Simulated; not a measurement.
## Quasiparticle gap of Ge5F2 (fluorine-terminated (110) film, 5 layers)

How far does one-shot GW move the PBEsol gap of Ge5F2 (fluorine-terminated (110) film, 5 layers)?

Method: PBEsol, then G0W0 on it, plane waves, PAW.

### Step 1. Starting point

The cell holds 14 atoms: 10 Ge and 4 F. Its edges and angles: a = 4.001 Å, b = 5.658 Å, c = 48.700 Å, α = 90.0°, β = 90.0°, γ = 90.0°. It derives from Ge. Vacuum lies along c.

The start is a generated structure, not a measured one. The Coulomb interaction is cut off across the vacuum.

### Step 2. Relaxing the structure

Gaps follow bond lengths, so the structure is brought to rest first.

This step: DFT, PBEsol, plane waves, PAW; PAW set soft_1.

input.yaml

```yaml
crystal:
  lattice:
    - [4.000810168, 0.0, 0.0]
    - [0.0, 5.658, 0.0]
    - [0.0, 0.0, 48.7]
  atoms:
    - { symbol: Ge, position: [0.0, 0.0, 0.4178478408] }
    - { symbol: Ge, position: [0.0, 0.75, 0.45892392] }
    - { symbol: Ge, position: [0.5, 0.5, 0.45892392] }
    - { symbol: Ge, position: [0.5, 0.25, 0.4178478408] }
    - { symbol: Ge, position: [0.0, 0.0, 0.5] }
    - { symbol: Ge, position: [0.0, 0.75, 0.54107608] }
    - { symbol: Ge, position: [0.5, 0.5, 0.54107608] }
    - { symbol: Ge, position: [0.5, 0.25, 0.5] }
    - { symbol: Ge, position: [0.0, 0.0, 0.5821521592] }
    - { symbol: Ge, position: [0.5, 0.25, 0.5821521592] }
    - { symbol: F, position: [0.0, 0.827601046, 0.3895219476] }
    - { symbol: F, position: [0.5, 0.422398954, 0.3895219476] }
    - { symbol: F, position: [0.0, 0.827601046, 0.6104780524] }
    - { symbol: F, position: [0.5, 0.422398954, 0.6104780524] }
  periodic: [true, true, false]
kpoints:
  mp_grid: { grid: [6, 4, 1] }
hamiltonian:
  xc: pbesol
  pseudopotentials: { kind: paw, paw: { folder: soft_1 }, xc_functional: pbe }
scf:
  occupations: { method: fermi_dirac, width: 0.02 }
relax:
  f_tol: 0.02
  max_steps: 100
output:
  write_density: true
  write_potential: true
  elf: true
  volumetric_format: npy
```

Launch:

```console
> dft run input.yaml --threads 3 --pin off --max-ram 92160MiB --backend cuda --events-out ev --progress --plain --runs-dir out --devices 1 --max-vram 13GiB
```

Numbers of over 12 decimals in the logs are rounded to 6 here.

Output:

```text
GPUs: using 1 of 1 available (devices: 1).
Engine: dft, x86_64-unknown-linux-gnu
Pseudopotentials: kind: paw
Pseudopotential: Ge, paw, valence charge 14, recommended cutoff 420 eV (normal), soft_1/Ge.paw
Pseudopotential: F, paw, valence charge 7, recommended cutoff 420 eV (normal), soft_1/F.paw
Functional definition: PBEsol
  exchange = pbesol_x
  correlation = pbesol_c
device memory: the entry about to start is reckoned to put 7.0 GiB on a device that reports 35.4 GiB free (of which the cap on the GPU budget leaves the run 13.0 GiB)
GPU FFT provider: cuFFT
GPU libraries: cuBLAS 13.8.2, cuFFT 12.4.0, cuSOLVER 12.3.4
Crystal: 14 atoms, lattice volume = 1102.402 Å³
Basis set: ecut = 420 eV, 21629 PW (Γ), exchange–correlation on 54×80×720 points (8 copies of the dense FFT grid, shifted against one another)
Bands: 101, of which v1, the nominal top of the filled ones, is band 84 counted from 1 (83 counted from 0)
Symmetry: 8 space group operations
Space group: Pmma (ITA 51), of the structure as read, at distance tolerance 1.0e-4 Å
k-points: 12 of 24
Non-local potential: Ge, projectors of the file, l = 0: 2, l = 1: 2, l = 2: 3, l = 3: 1
Non-local potential: F, projectors of the file, l = 0: 2, l = 1: 2, l = 2: 1
PAW form: soft (Blöchl's): semilocal exchange-correlation on the pseudo side does not see the compensation charge
PAW frozen core: Ge, regenerated for the run's functional, and the local potential with it (the file was generated under x = pbe(κ = 0.804, μ = 0.219515), c = pbe(β = 0.066725))
PAW frozen core: F, regenerated for the run's functional, and the local potential with it (the file was generated under x = pbe(κ = 0.804, μ = 0.219515), c = pbe(β = 0.066725))
PAW one-centre angular grid: Ge, 590 points (default); XC on 64 Gauss nodes
PAW one-centre angular grid: F, 110 points (default); XC on 64 Gauss nodes
Initial density: superposition of atomic densities (neutral atoms: chi_scale 0, normalization atom)
Initial wavefunctions: pseudopotential atomic-orbital guess
GPU buffer pool allocated for 388800 grid points (all kernels)
GPU transforms: local potential and band sums: pruned to the plane-wave sphere, on 27×40×360
Functional: x = pbesol(κ = 0.804, μ = 0.123457), c = pbesol(β = 0.046)
SCF iter   1: F=—  HF=-45738.703781 eV  |F-HF|=—  |Δ(HF+E_count)|=         —  Δρ=3.32e-2  dr2=1.12e1  ethr=3.10e-3  ⟨swp⟩=8.8  Hψ=5941  notcnv=0  defer=32
preconditioner: auto → Resta (q_TF=auto, 1.994 Å⁻¹)  ε∞=1.4  [insulator: Δε(μ)=0.391 eV  Ē_g=21.635 eV  σ=0.020 eV  W_gap=1.00  n_scr=154 (ndim 8)  ℏωp=14.5 eV  f_vac=0.733  D(μ)=0.00/eV (n_scr^D=0)  ε∞_Penn≈1.4  vacuum switching on, ρ_ref=3.4e-2 e/Å³]
SCF iter   2: F=—  HF=-45737.026415 eV  |F-HF|=—  |Δ(HF+E_count)|=    1.68e0  Δρ=2.53e-2  dr2=6.43e0  ethr=3.10e-3  ⟨swp⟩=4.5  Hψ=2390  notcnv=0  defer=129
SCF iter   3: F=—  HF=-45736.248545 eV  |F-HF|=—  |Δ(HF+E_count)|=   7.78e-1  Δρ=9.17e-3  dr2=1.91e0  ethr=3.10e-3  ⟨swp⟩=3.7  Hψ=1953  notcnv=0  defer=123
SCF iter   4: F=—  HF=-45736.034845 eV  |F-HF|=—  |Δ(HF+E_count)|=   2.14e-1  Δρ=4.89e-3  dr2=3.96e-1  ethr=1.14e-3  ⟨swp⟩=3.8  Hψ=1920  notcnv=0  defer=125
SCF iter   5: F=—  HF=-45735.974707 eV  |F-HF|=—  |Δ(HF+E_count)|=   6.01e-2  Δρ=1.33e-3  dr2=2.50e-2  ethr=2.36e-4  ⟨swp⟩=3.6  Hψ=1916  notcnv=0  defer=119
SCF iter   6: F=—  HF=-45735.973312 eV  |F-HF|=—  |Δ(HF+E_count)|=   1.39e-3  Δρ=3.45e-4  dr2=1.35e-3  ethr=1.49e-5  ⟨swp⟩=3.2  Hψ=1671  notcnv=0  defer=119
SCF iter   7: F=—  HF=-45735.973825 eV  |F-HF|=—  |Δ(HF+E_count)|=   5.13e-4  Δρ=1.03e-4  dr2=9.21e-5  ethr=8.02e-7  ⟨swp⟩=3.5  Hψ=2331  notcnv=0  defer=119
SCF iter   8: F=-45735.973841 eV  HF=-45735.973843 eV  |F-HF|=2.20e-6  |Δ(HF+E_count)|=   1.84e-5  Δρ=2.36e-5  dr2=8.78e-6  ethr=5.95e-9  ⟨swp⟩=13.2  Hψ=13546  notcnv=0
SCF 1 converged in 8 iterations: F = -45735.973841 eV  dr2 = 8.78e-6
  Residual-converged pass: ⟨swp⟩=1.2  Hψ=1264  notcnv=0  max |occ|·‖R‖ = 7.0e-9 eV (tolerance 1.0e-8 eV)  dr2=8.78e-6  dr2_onsite=4.51e-7  max |Δocc| = 1.9e-15
  greatest PAW one-centre occupation: 0.999 electrons in one spin orbital (limit 2), on the Ge atom at site 9 (counted from 0), in its partial waves of l = 2
relax step   1: F+E_penalty+E_count = -45735.97384113 eV  Δ(F+E_penalty+E_count) = +0.000e0 eV  max|allowed force component| = 1.307e0 eV/Å  Δτ_max = 0.0000 Å  (8 SCF iters, dr2 threshold 1.00e-5 eV, accepted)
[...]
relax step   2: F+E_penalty+E_count = -45736.10234165 eV  Δ(F+E_penalty+E_count) = -1.285e-1 eV  max|allowed force component| = 5.605e-1 eV/Å  Δτ_max = 0.1488 Å  (6 SCF iters, dr2 threshold 1.00e-4 eV, accepted)
[...]
relax step   3: F+E_penalty+E_count = -45736.13154704 eV  Δ(F+E_penalty+E_count) = -2.921e-2 eV  max|allowed force component| = 3.404e-1 eV/Å  Δτ_max = 0.1947 Å  (6 SCF iters, dr2 threshold 1.96e-5 eV, accepted)
[...]
relax step   4: F+E_penalty+E_count = -45736.15656849 eV  Δ(F+E_penalty+E_count) = -2.502e-2 eV  max|allowed force component| = 9.369e-2 eV/Å  Δτ_max = 0.0587 Å  (6 SCF iters, dr2 threshold 2.13e-5 eV, accepted)
[...]
relax step   5: F+E_penalty+E_count = -45736.15852159 eV  Δ(F+E_penalty+E_count) = -1.953e-3 eV  max|allowed force component| = 2.247e-3 eV/Å  Δτ_max = 0.0192 Å  (6 SCF iters, dr2 threshold 6.65e-7 eV, accepted)
[...]
relax step   6: F+E_penalty+E_count = -45736.15852166 eV  Δ(F+E_penalty+E_count) = -7.145e-8 eV  max|allowed force component| = 2.417e-3 eV/Å  Δτ_max = 0.0000 Å  (2 SCF iters, accepted)
device memory: the entry about to start is reckoned to put 7.3 GiB (of the 7.7 GiB reckoned in all, the device holds 0.4 GiB already) on a device that reports 27.2 GiB free (of which the cap on the GPU budget leaves the run 12.6 GiB)
NSCF: frozen V_eff on 12 k-points
the band table was solved once a step of the walk had ended and its energy, with any forces and stress, was formed, with the checks that follow a solve (7335 applications of the Hamiltonian). They found nothing against the state; the energy, forces and stress were not computed again (output.eigenvalues in the input reference)
WARN: The output density's exchange-correlation potential varies sharply where the density is thin. Do not read a vacuum level from v_tot or v_xc, or from such a field of the output density. On a cell that repeats whose density bears no net charge and no dipole along the vacuum's axis use v_es (v_loc + v_h of the components); under efield.dipole_correction with no amplitude use v_es + v_field, which holds any externa [...]
SCF converged after 2 iterations
Free energy (F): -45736.158522 eV
Harris-Foulkes:  -45736.158522 eV  (|F-HF|=6.28e-8)
Internal energy: -45736.158522 eV  (E = F + TS)
E sigma→0 (E₀):  -45736.158522 eV
Entropy (-TS):   -0.000000 eV (-0.000 meV/atom)
Fermi energy:    -6.463860 eV
--- Per-component energies (eV) ---
  E_band       = -4109.162044
  E_kinetic    = 1713.459363
  E_local      = -954869.223518  (includes V_loc(G=0)·N_el)
  E_nonlocal   = 2549.676348
  E_hartree    = 475375.425586
  E_xc         = -1010.224521
  E_vxc        = -1037.703385  (∫ρ·V_xc dr)
  E_paw        = -20521.386752  (= ΣΔE_a)
  E_vpaw       = -3216.229276  (= ΣTr[D̂ρ^β])
  E_aug_tail   = 0.002982  (compensation charges beyond the density's cutoff)
  E_ewald      = 451016.762842
  E_core_change = 9.349148  (= ΣΔE_core)
  E_smearing   = -0.000000  (= −TS)
  E_closure    = -0.000000  (closes the sum)
  Σ components = -45736.158522   (vs F -45736.158522, Δ=0.00e0)
--- Forces (eV/Å), atoms counted from 1 ---
  atom   1  Ge     0.00000000    -0.00029038    -0.00063728
  atom   2  Ge     0.00000000    -0.00010518    -0.00118218
  atom   3  Ge     0.00000000     0.00010518    -0.00118218
  atom   4  Ge     0.00000000     0.00029038    -0.00063728
  atom   5  Ge     0.00000000     0.00059864     0.00000000
  atom   6  Ge     0.00000000    -0.00010518     0.00118218
  atom   7  Ge     0.00000000     0.00010518     0.00118218
  atom   8  Ge     0.00000000    -0.00059864    -0.00000000
  atom   9  Ge     0.00000000    -0.00029038     0.00063728
  atom  10  Ge     0.00000000     0.00029038     0.00063728
  atom  11  F     -0.00000000    -0.00223069     0.00241720
  atom  12  F     -0.00000000     0.00223069     0.00241720
  atom  13  F     -0.00000000    -0.00223069    -0.00241720
  atom  14  F     -0.00000000     0.00223069    -0.00241720
  max |Σ_I F_I| component: 6.94e-18 eV/Å
--- Band table (eV; the first three rows and the last of 12) ---
  k-point 0: bands = [... 80 lower, -7.7965, -7.7699, -7.0625, -6.7445, -6.1791, -5.8202, -5.2709, -4.9128, ... 13 higher]
  k-point 1: bands = [... 80 lower, -7.7898, -7.7735, -7.3684, -7.3202, -6.1257, -5.7390, -5.5443, -5.1532, ... 13 higher]
  k-point 2: bands = [... 80 lower, -8.2162, -8.1250, -7.6897, -7.5919, -6.1277, -6.0954, -5.4721, -5.2246, ... 13 higher]
  k-point 11: bands = [... 80 lower, -8.4132, -8.4132, -8.3760, -8.3760, -5.7723, -5.7723, -4.0898, -4.0898, ... 13 higher]
  the weakly bound empty levels are not read free of the cell's end (no_gap_told)
--- Relaxed structure (6 steps of the walk, 6 accepted, 0 SCFs on fresh bases) ---
  F+E_penalty+E_count = -45736.15852166 eV   max|allowed force component| = 2.417e-3 eV/Å
  cell:  # Å, volume = 1102.4016 Å³
    - [4.000810168, 0.0, 0.0]
    - [0.0, 5.658, 0.0]
    - [0.0, 0.0, 48.7]
  atoms:
    - { symbol: Ge, position: [0, 0.00347392, 0.417923] }
    - { symbol: Ge, position: [0, 0.750023, 0.458922] }
    - { symbol: Ge, position: [0.5, 0.499977, 0.458922] }
    - { symbol: Ge, position: [0.5, 0.246526, 0.417923] }
    - { symbol: Ge, position: [0, 0.000222865, 0.5] }
    - { symbol: Ge, position: [0, 0.750023, 0.541078] }
    - { symbol: Ge, position: [0.5, 0.499977, 0.541078] }
    - { symbol: Ge, position: [0.5, 0.249777, 0.5] }
    - { symbol: Ge, position: [0, 0.00347392, 0.582077] }
    - { symbol: Ge, position: [0.5, 0.246526, 0.582077] }
    - { symbol: F, position: [0, 0.818507, 0.389287] }
    - { symbol: F, position: [0.5, 0.431493, 0.389287] }
    - { symbol: F, position: [0, 0.818507, 0.610713] }
    - { symbol: F, position: [0.5, 0.431493, 0.610713] }
```

Wall time 14 s (1 × NVIDIA H100 80GB HBM3 (shared by 6 runs) with 3 threads of AMD EPYC 7R13 (Zen 3), shared host); peak memory 1.6 GiB.

Step by step:

```csv
step,energy less that of the first step (eV),largest force component (eV/Å)
1,0.0000,1.3067
2,-0.1285,0.5605
3,-0.1577,0.3404
4,-0.1827,0.0937
5,-0.1847,0.0022
6,-0.1847,0.0024
```

The run keeps the 8 symmetry operations that it works with, so distortions that break them were not tested.

The atoms that moved most (Å):

```csv
atom,dx,dy,dz,length
F14,0.000,0.051,0.011,0.053
F13,0.000,-0.051,0.011,0.053
F12,0.000,0.051,-0.011,0.053
F11,0.000,-0.051,-0.011,0.053
Ge1,0.000,0.020,0.004,0.020
Ge9,0.000,0.020,-0.004,0.020
Ge4,0.000,-0.020,0.004,0.020
Ge10,0.000,-0.020,-0.004,0.020
```

### Step 3. Bands along the symmetry lines

The cheap functional maps the bands first; the places of the edges decide which points the dearer methods must see.

The cell differs from the one that the last finished run ended in (c 48.700 → 44.800 Å).

input.yaml

```yaml
crystal:
  lattice:
    - [4.000810168, 0.0, 0.0]
    - [0.0, 5.658, 0.0]
    - [0.0, 0.0, 44.8]
  atoms:
    - { symbol: Ge, position: [0.0, 0.0034739222, 0.4107775823] }
    - { symbol: Ge, position: [0.0, 0.7500228169, 0.4553454924] }
    - { symbol: Ge, position: [0.5, 0.4999771831, 0.4553454924] }
    - { symbol: Ge, position: [0.5, 0.2465260778, 0.4107775823] }
    - { symbol: Ge, position: [0.0, 0.0002228646, 0.5] }
    - { symbol: Ge, position: [0.0, 0.7500228169, 0.5446545076] }
    - { symbol: Ge, position: [0.5, 0.4999771831, 0.5446545076] }
    - { symbol: Ge, position: [0.5, 0.2497771354, 0.5] }
    - { symbol: Ge, position: [0.0, 0.0034739222, 0.5892224177] }
    - { symbol: Ge, position: [0.5, 0.2465260778, 0.5892224177] }
    - { symbol: F, position: [0.0, 0.8185065345, 0.3796490739] }
    - { symbol: F, position: [0.5, 0.4314934655, 0.3796490739] }
    - { symbol: F, position: [0.0, 0.8185065345, 0.6203509261] }
    - { symbol: F, position: [0.5, 0.4314934655, 0.6203509261] }
  periodic: [true, true, false]
kpoints:
  mp_grid: { grid: [6, 4, 1] }
  band_path:
    path: [[0, 0, 0], [0.5, 0, 0], [0.5, 0.5, 0], [0, 0.5, 0], [0, 0, 0]]
    npoints: 10
hamiltonian:
  xc: pbesol
  pseudopotentials: { kind: paw, paw: { folder: soft_1 }, xc_functional: pbe }
scf:
  occupations: { method: fermi_dirac, width: 0.02 }
  n_extra_bands: 8
output:
  eigenvalues: true
  forces: true
  stress: true
  write_density: true
  write_potential: true
  elf: true
  volumetric_format: npy
```

Output:

```text
[...]
GPUs: using 1 of 1 available (devices: 1).
[...]
GPU FFT provider: cuFFT
GPU libraries: cuBLAS 13.8.2, cuFFT 12.4.0, cuSOLVER 12.3.4
Crystal: 14 atoms, lattice volume = 1014.119 Å³
Basis set: ecut = 420 eV, 19939 PW (Γ), exchange–correlation on 54×80×600 points (8 copies of the dense FFT grid, shifted against one another)
Bands: 92, of which v1, the nominal top of the filled ones, is band 84 counted from 1 (83 counted from 0)
Symmetry: 8 space group operations
[...]
k-points: 12 of 24
[...]
GPU buffer pool allocated for 324000 grid points (all kernels)
[...]
SCF iter   1: F=—  HF=-45739.093659 eV  |F-HF|=—  |Δ(HF+E_count)|=         —  Δρ=3.46e-2  dr2=1.20e1  ethr=3.10e-3  ⟨swp⟩=8.8  Hψ=5592  notcnv=0
[...]
SCF iter  10: F=-45736.158646 eV  HF=-45736.158646 eV  |F-HF|=9.09e-10  |Δ(HF+E_count)|=   7.33e-8  Δρ=2.35e-6  dr2=4.71e-8  ethr=5.95e-11  ⟨swp⟩=24.8  Hψ=13031  notcnv=0
SCF 1 converged in 10 iterations: F = -45736.158646 eV  dr2 = 4.71e-8
[...]
NSCF: frozen V_eff on 41 k-points
[...]
SCF converged after 10 iterations
Free energy (F): -45736.158646 eV
[...]
Internal energy: -45736.158646 eV  (E = F + TS)
E sigma→0 (E₀):  -45736.158646 eV
Entropy (-TS):   -0.000000 eV (-0.000 meV/atom)
Fermi energy:    -6.463955 eV
[...]
--- Forces (eV/Å), atoms counted from 1 ---
  atom   1  Ge    -0.00000000    -0.00027375    -0.00063455
  atom   2  Ge    -0.00000000    -0.00010204    -0.00114519
  atom   3  Ge     0.00000000     0.00010204    -0.00114519
  atom   4  Ge     0.00000000     0.00027375    -0.00063455
  atom   5  Ge    -0.00000000     0.00057942    -0.00000000
  atom   6  Ge    -0.00000000    -0.00010204     0.00114519
  atom   7  Ge     0.00000000     0.00010204     0.00114519
  atom   8  Ge     0.00000000    -0.00057942     0.00000000
  atom   9  Ge    -0.00000000    -0.00027375     0.00063455
  atom  10  Ge     0.00000000     0.00027375     0.00063455
  atom  11  F     -0.00000000    -0.00218949     0.00256531
  atom  12  F      0.00000000     0.00218949     0.00256531
  atom  13  F     -0.00000000    -0.00218949    -0.00256531
  atom  14  F      0.00000000     0.00218949    -0.00256531
  max |Σ_I F_I| component: 1.73e-18 eV/Å
--- 2D stress c σ (N/m, compression-positive) ---
        2.777052      -0.000000       0.000000
       -0.000000       0.884283       0.000000
        0.000000       0.000000       0.000000
  P = ½ c Tr σ = 1.8307 N/m
--- Band table (eV; the first three rows and the last of 12) ---
  k-point 0: bands = [... 80 lower, -7.7966, -7.7700, -7.0626, -6.7446, -6.1792, -5.8203, -5.2709, -4.9130, ... 4 higher]
  k-point 1: bands = [... 80 lower, -7.7900, -7.7736, -7.3685, -7.3203, -6.1257, -5.7391, -5.5445, -5.1533, ... 4 higher]
  k-point 2: bands = [... 80 lower, -8.2163, -8.1251, -7.6897, -7.5919, -6.1278, -6.0956, -5.4721, -5.2247, ... 4 higher]
  k-point 11: bands = [... 80 lower, -8.4133, -8.4133, -8.3761, -8.3761, -5.7724, -5.7724, -4.0899, -4.0899, ... 4 higher]
```

Run time: 12 s. Hardware: 1 × NVIDIA H100 80GB HBM3 (shared by 6 runs) with 3 threads; peak memory 1.6 GiB.

In the SCF lines HF is the Harris–Foulkes energy and dr2 the Hartree energy of the density residual, in eV; the loop may stop once dr2 is under the threshold and the program's other checks hold. Hψ counts applications of the Hamiltonian.

This step gave:

```
filled bands                    : 84
gap                             : 0.5503 eV
valence top at                  : Γ
conduction bottom at            : k = (0.000, 0.100, 0.000)
least direct gap                : 0.5655 eV
cell height                     : 44.8 Å
thickness between outer atoms   : 10.78 Å
ionisation potential (top face) : 6.745 eV
electron affinity (top face)    : 6.194 eV
```

The gap is indirect, with the least direct gap 0.015 eV higher.

Electronic bands along the path, in eV, zero at the top of the highest nominally filled band:

```csv
point,band 81,band 82,band 83,band 84,band 85,band 86,band 87,band 88
Γ,-1.05,-1.03,-0.32,0.00,0.57,0.92,1.47,1.83
halfway,-2.18,-1.80,-1.69,-1.26,1.03,1.48,2.16,2.42
X,-2.29,-2.29,-1.79,-1.79,1.35,1.35,1.47,1.47
halfway,-2.25,-2.25,-1.65,-1.65,1.55,1.55,1.73,1.73
S,-1.67,-1.67,-1.63,-1.63,0.97,0.97,2.65,2.65
halfway,-1.65,-1.48,-1.47,-1.19,1.56,2.21,2.28,2.35
Y,-1.47,-1.38,-0.95,-0.85,0.62,0.65,1.27,1.52
halfway,-1.05,-1.03,-0.62,-0.58,0.62,1.01,1.20,1.59
Γ,-1.05,-1.03,-0.32,0.00,0.57,0.92,1.47,1.83
```

ELF in the cb plane at fractional x = 0.000, with atoms of Ge and F within 0.2 Å of it. It is the smooth field of the valence electrons, not physical close to the nuclei.

Ten even steps from '0' (0.00) to '9' (0.81), each cell a mean:
```
00000000000000001368874122687667852225876688
00000000000000001489887335896556975457965579
00000000000000001599778436974224786568742247
00000000000000001379998324763443675457634436
00000000000000000147985102554224542234542245
00000000000000000013442001345445431013454454
00000000000000000000000000134554310001355543
00000000000000000000000000012332100000123321
00000000000000000000000000000110000000001100
00000000000000000000000010000000000100000000
00000000000000000000002332100000012321000000
00000000000000000000025654310000135553100001
00000000000000000000135555421001355555310012
00000000000000000000124323542113553235531124
00000000000000000123333252565446642524664456
```
Columns run along c (16.0 Å, from fractional 0.22 to 0.57 of the cell), rows up along b (5.7 Å). Atoms in or near the plane, at fractional coordinates: Ge at (0.41, 0.00), Ge at (0.46, 0.75), Ge at (0.50, 0.00), Ge at (0.54, 0.75), F at (0.38, 0.82).

Valence density in the cb plane at fractional x = 0.000, with atoms of Ge and F within 0.2 Å of it. It is the smooth field of the valence electrons, not physical close to the nuclei.

Values in e/Å³, 8 rows by 16 columns, each cell a mean:
```
 0  0  0  0  0  0  0  3  5  3  0  0  5  3  0  0
 0  0  0  0  0  0  0  7  1  0 10  5  0  0 10  5
 0  0  0  0  0  0  0  1  0  0  6  3  0  0  6  3
 0  0  0  0  0  0  0  0  0  0  0  0  0  0  0  0
 0  0  0  0  0  0  0  0  0  0  0  0  0  0  0  0
 0  0  0  0  0  0  0  0  0  0  0  0  0  0  0  0
 0  0  0  0  0  0  0  0  0  0  0  0  0  0  0  0
 0  0  0  0  0  0  0  0 11  6  0  0 11  5  0  0
```
Columns run along c (16.0 Å, from fractional 0.22 to 0.57 of the cell), rows up along b (5.7 Å). Atoms in or near the plane, at fractional coordinates: Ge at (0.41, 0.00), Ge at (0.46, 0.75), Ge at (0.50, 0.00), Ge at (0.54, 0.75), F at (0.38, 0.82).

[end of part 1 of 2]

[Paths, hosts, dates, memory and timing lines, banners, echoed tables and standing remarks are left out of the program output.]

[Logs are printed without paths, hosts, clocks, repeated set-up lines and the standing remarks that a program may print on its own settings, such as how far it seeks lower states.]

[Runs of the session that timed out or met a known fault of the program may be left out.]

[Cells called generated may have been cut or substituted from an entry of the Crystallography Open Database or the Materials Project.]

[Hosts, paths, dates, database ids (printed as entryN), source tags and the programs' standing remarks are cut or masked in the printed files.]
